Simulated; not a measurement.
**Ionisation potential and electron affinity of AsP (honeycomb bilayer)**

Wanted: ionisation potential and electron affinity of AsP (honeycomb bilayer) from density functionals and G0W0.

Program: an electronic-structure code. Level of theory: density functionals and G0W0, plane waves, PAW, Coulomb interaction cut off across the vacuum. Results are calculated unless marked as measured.

Report form: the programs' logs are mostly left out.

**1. Starting point**

The cell holds 4 atoms: 2 P and 2 As. Its edges and angles: a = 3.429 Å, b = 3.429 Å, c = 34.600 Å, α = 90.0°, β = 90.0°, γ = 120.0°. Regions: layer 1 (PAs-hc), 2 atoms (1 P and 1 As); layer 2 (PAs-hc), 2 atoms (1 P and 1 As). Vacuum lies along c.

The structure was relaxed with PBE-D3(BJ). In the band run's own cell and settings the largest force is 0.11 eV/Å. The runs that relaxed it are not among those shown. The default PAW set here is soft_2. Its files were made with PBE. The Coulomb interaction is cut off across the vacuum.

**2. PBE, 6×6×1 mesh**

Levels along a band path, at the cheap level, show where the edges lie and whether the meshes to come will hold them.

This step: DFT, PBE, plane waves, PAW.

input.yaml reads:

```yaml
crystal:
  lattice:
    - [3.4288969082, 0.0, 0.0]
    - [-1.7144484541, 2.9695118294, 0.0]
    - [0.0, 0.0, 34.6]
  atoms:
    - { symbol: P, position: [0.3333333333, 0.6666666667, 0.4559815714] }
    - { symbol: As, position: [0.6666666667, 0.3333333333, 0.417764162] }
    - { symbol: P, position: [0.3333333333, 0.6666666667, 0.582235838] }
    - { symbol: As, position: [0.6666666667, 0.3333333333, 0.5440271961] }
  periodic: [true, true, false]
kpoints:
  mp_grid: { grid: [6, 6, 1] }
  band_path:
    path:
      - [0, 0, 0]
      - [0.5, 0, 0]
      - [0.3333333333333, 0.3333333333333, 0]
      - [0, 0, 0]
    npoints: 10
hamiltonian:
  xc: pbe
scf:
  occupations: { method: fermi_dirac, width: 0.02 }
  n_extra_bands: 5
output:
  eigenvalues: true
  forces: true
  stress: true
  write_density: true
  write_potential: true
  elf: true
  volumetric_format: npy
```

On the command line:

```
> dft run input.yaml --threads 4 --pin off --max-ram 17510MiB --backend cpu --events-out ev --progress --plain --runs-dir out
```

Elapsed: 3.8 s, on 4 threads of Arm Neoverse V2, shared host; peak memory 0.62 GiB.

Numbers from this step:

* filled bands: 20
* gap: 0.7667 eV
* valence top at: k = (0.067, 0.067, 0.000)
* conduction bottom at: k = (0.350, 0.000, 0.000)
* least direct gap: 1.542 eV
* cell height: 34.6 Å
* thickness between outer atoms: 5.691 Å
* ionisation potential (top face): 5.534 eV
* electron affinity (top face): 4.767 eV

The gap is indirect, with the least direct gap 0.78 eV higher.

The planar mean of the electrostatic potential energy by height above the sheet's middle:

height above the sheet's middle (Å), planar mean of the electrostatic potential energy (eV) and a bar from the least value:
```
     -9.5       -0.4 ############################
     -9.0       -0.4 ############################
     -8.5       -0.4 ############################
     -8.0       -0.4 ############################
     -7.5       -0.4 ############################
     -7.0       -0.4 ############################
     -6.5       -0.4 ############################
     -6.0       -0.4 ############################
     -5.5       -0.5 ############################
     -5.0       -0.6 ############################
     -4.5       -0.9 ###########################
     -4.0       -2.4 #########################
     -3.5       -7.2 ################
     -3.0       -8.0 ##############
     -2.5      -10.0 ###########
     -2.0      -14.1 ###
     -1.5      -15.9 
     -1.0       -9.2 ############
     -0.5       -2.5 #########################
      0.0       -1.2 ###########################
      0.5       -3.0 ########################
      1.0       -7.7 ###############
      1.5       -7.7 ###############
      2.0      -10.8 #########
      2.5      -14.7 ##
      3.0      -14.7 ##
      3.5       -6.3 ##################
      4.0       -1.2 ###########################
      4.5        0.0 #############################
      5.0        0.3 ##############################
      5.5        0.4 ##############################
      6.0        0.4 ##############################
      6.5        0.4 ##############################
      7.0        0.4 ##############################
      7.5        0.4 ##############################
      8.0        0.4 ##############################
      8.5        0.4 ##############################
      9.0        0.4 ##############################
      9.5        0.4 ##############################
```

**3. HSE06, 6×6×1 mesh**

The screened hybrid is the usual rung above semilocal functionals: a quarter of exact exchange, cut off beyond a few ångström.

This step: DFT, HSE06, plane waves, PAW.

input.yaml reads:

```yaml
crystal:
  lattice:
    - [3.4288969082, 0.0, 0.0]
    - [-1.7144484541, 2.9695118294, 0.0]
    - [0.0, 0.0, 34.6]
  atoms:
    - { symbol: P, position: [0.3333333333, 0.6666666667, 0.4559815714] }
    - { symbol: As, position: [0.6666666667, 0.3333333333, 0.417764162] }
    - { symbol: P, position: [0.3333333333, 0.6666666667, 0.582235838] }
    - { symbol: As, position: [0.6666666667, 0.3333333333, 0.5440271961] }
  periodic: [true, true, false]
kpoints:
  mp_grid: { grid: [6, 6, 1] }
  band_path:
    path:
      - [0.0, 0.0, 0.0]
      - [0.5, 0.0, 0.0]
      - [0.3333333333, 0.3333333333, 0.0]
      - [0.0666666667, 0.0666666667, 0.0]
      - [0.35, 0.0, 0.0]
      - [0.25, 0.0, 0.0]
    npoints: 1
hamiltonian:
  xc: hse06
scf:
  occupations: { method: fixed }
  n_extra_bands: 5
output:
  eigenvalues: true
```

Elapsed: 94 s, on 4 threads; peak memory 4.7 GiB; 6 min of CPU time.

This step gave:

```yaml
gap: 1.369 eV
valence_top_at: k = (0.067, 0.067, 0.000)
conduction_bottom_at: k = (0.350, 0.000, 0.000)
least_direct_gap: 2.219 eV
cell_height: 34.6 Å
thickness_between_outer_atoms: 5.691 Å
ionisation_potential_top_face: 5.960 eV
electron_affinity_top_face: 4.591 eV
exact_exchange_fraction: 0.25
```

The gap stands +0.60 eV against PBE.

**4. G0W0@PBE, 230 bands, 6×6×1 mesh**

G0W0 replaces the xc potential by the self-energy, built once from these orbitals. Only a window of levels is corrected, while the sums run over the empty bands that the input names.

This step: G0W0 on PBE, plane waves, PAW.

input.yaml: that of step 3 with these lines changed.

```diff
@@ -13,17 +13,11 @@
   mp_grid: { grid: [6, 6, 1] }
-  band_path:
-    path:
-      - [0.0, 0.0, 0.0]
-      - [0.5, 0.0, 0.0]
-      - [0.3333333333, 0.3333333333, 0.0]
-      - [0.0666666667, 0.0666666667, 0.0]
-      - [0.35, 0.0, 0.0]
-      - [0.25, 0.0, 0.0]
-    npoints: 1
 hamiltonian:
-  xc: hse06
+  xc: pbe
 scf:
   occupations: { method: fixed }
-  n_extra_bands: 5
-output:
-  eigenvalues: true
+gw:
+  n_empty_bands: 210
+  ecut_chi: 41
+  qp_bands: [v2, c2]
+  qp_kpoints: band_edges
+  screening: { model: contour_deformation }
```

It took 57 s on 4 threads; peak memory 2.1 GiB.

Numbers from this step:

| Quantity | Value |
| --- | --- |
| bands summed | 230 |
| plane waves in the screening matrix | 199 |
| G0W0 gap on the mesh | 1.459 eV |
| k of the valence top | 0, 0.1667, 0 |
| k of the conduction bottom | 0.3333, 0.3333, 0 |
| starting gap on the mesh | 0.8287 eV |
| least direct G0W0 gap on the computed points | 2.595 eV |

The gap on the mesh goes from 0.83 eV to 1.46 eV, a correction of +0.63 eV, though a band edge has moved to another state. The start differs from the 0.77 eV found before because this mesh misses an edge.

**5. G0W0@PBE, 539 bands, 6×6×1 mesh**

Bands and screening cutoff are moved together, since each hides the error of the other.

input.yaml: that of step 4 with these lines changed.

```diff
@@ -17,5 +17,6 @@
   occupations: { method: fixed }
+  convergence: { dr2_threshold: 1.0e-10 }
 gw:
-  n_empty_bands: 210
-  ecut_chi: 41
+  n_empty_bands: 519
+  ecut_chi: 75.0
   qp_bands: [v2, c2]
```

Elapsed: 5.5 min, on 4 threads; peak memory 5.6 GiB.

This step gave:

* bands summed: 539
* plane waves in the screening matrix: 559
* G0W0 gap on the mesh: 1.604 eV
* k of the valence top: 0, 0.1667, 0
* k of the conduction bottom: 0.3333, 0.3333, 0
* starting gap on the mesh: 0.8288 eV
* least direct G0W0 gap on the computed points: 2.683 eV

Against the run with 6×6×1 mesh, 210 empty bands, screening to 41 eV, the gap moves by +0.15 eV.

**6. Edges on one scale**

Energies in eV below the vacuum level of the top face. Times are wall times on 4 threads of Arm Neoverse V2, shared host, good to a factor of about two.

| level | mesh | ionisation potential | electron affinity | difference | time |
| --- | --- | --- | --- | --- | --- |
| PBE | 6×6×1 | 5.53 | 4.77 | 0.77 | 3.8 s |
| HSE06 | 6×6×1 | 5.96 | 4.59 | 1.37 | 94 s |
| G0W0@PBE, 230 bands | 6×6×1 | 5.74 | 4.28 | 1.46 | 57 s |
| G0W0@PBE, 539 bands | 6×6×1 | 6.04 | 4.44 | 1.60 | 5.5 min |

**7. What came out**

```yaml
pbe: IP 5.53 eV, EA 4.77 eV
hse06: IP 5.96 eV, EA 4.59 eV
g0w0_pbe_539_bands_short_of_the_band_limit: IP 6.04 eV, EA 4.44 eV
estimated_g0w0_limit: IP 6.27 eV, EA 4.56 eV
known_limits: not at the basis limit; coarse mesh for a sheet; no spin-orbit coupling
```

What this shows: From 230 to 539 bands the ionisation potential grows by +0.31 eV while the gap changes by +0.15 eV. A line in one over the bands estimates limits of 6.27 eV and 4.56 eV. The sheet has a dipole: the vacuum levels of its two faces differ (by 0.87 eV in one of the runs), so the bottom face's values shift. The 6×6×1 mesh misses a band edge: over a band path and the mesh of a run apart the PBE gap is 0.77 eV, so the G0W0 gap over the zone may lie about 0.06 eV below its value on the mesh. Absolute G0W0 levels, the valence edge above all, usually converge more slowly with bands than the gap, and all values hold for this one mesh. The mesh in the plane is coarse for a sheet; gap and any exciton binding can still move on denser ones. The many-body steps are scalar-relativistic: spin-orbit coupling is not in them.

[Paths, hosts, dates, memory and timing lines, banners, echoed tables and standing remarks are left out of the program output.]

[Logs are printed without paths, hosts, clocks, repeated set-up lines and the standing remarks that a program may print on its own settings, such as how far it seeks lower states.]

[Runs of the session that timed out or met a known fault of the program may be left out.]

[Cells called generated may have been cut or substituted from an entry of the Crystallography Open Database or the Materials Project.]

[Hosts, paths, dates, database ids (printed as entryN), source tags and the programs' standing remarks are cut or masked in the printed files.]
